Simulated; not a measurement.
Planning a run of the program on C3N4 (graphitic carbon nitride, triazine, flat). The input:

```yaml
crystal:
  lattice:
    - [4.7816677628, 0.0, 0.0]
    - [-2.3908338814, 4.141045755, 0.0]
    - [0.0, 0.0, 23.2]
  atoms:
    - { symbol: C, position: [0.1865246384, 0.8432623192, 0.5] }
    - { symbol: C, position: [0.6567376808, 0.3134753616, 0.5] }
    - { symbol: C, position: [0.6567376808, 0.8432623192, 0.5] }
    - { symbol: "N", position: [0.3368037031, 0.1631962969, 0.5] }
    - { symbol: "N", position: [0.3368037031, 0.6736074062, 0.5] }
    - { symbol: "N", position: [0.8263925938, 0.1631962969, 0.5] }
    - { symbol: "N", position: [0.8333333333, 0.6666666667, 0.5] }
  periodic: [true, true, false]
kpoints:
  mp_grid: { grid: [3, 3, 1] }
  band_path:
    path: [[0.0, 0.0, 0.0], [0.5, 0.0, 0.0], [0.3333333333, 0.3333333333, 0.0]]
    npoints: 1
hamiltonian:
  xc: pbe0
  pseudopotentials: { kind: paw, paw: { folder: soft_1 } }
scf:
  occupations: { method: fixed }
  n_extra_bands: 6
output:
  eigenvalues: true
```

```sh
dft run input.yaml --threads 4 --pin off --max-ram 17510MiB --backend cpu --events-out ev --progress --plain --runs-dir out
```

**Question.** How long will it take on 4 threads of Arm Neoverse V1, shared host, and how much memory?

It took 39 s; on shared hardware allow 20 s to 79 s. Peak host memory was 0.87 GiB. The sizes that set the cost: 8879 plane waves a state, 3 irreducible k points and 15 SCF cycles.

Exact exchange couples every pair of k points and filled bands, so it costs far more than a semilocal run.

[Paths, hosts, dates, memory and timing lines, banners, echoed tables and standing remarks are left out of the program output.]

[Logs are printed without paths, hosts, clocks, repeated set-up lines and the standing remarks that a program may print on its own settings, such as how far it seeks lower states.]

[Runs of the session that timed out or met a known fault of the program may be left out.]

[Cells called generated may have been cut or substituted from an entry of the Crystallography Open Database or the Materials Project.]

[Hosts, paths, dates, database ids (printed as entryN), source tags and the programs' standing remarks are cut or masked in the printed files.]
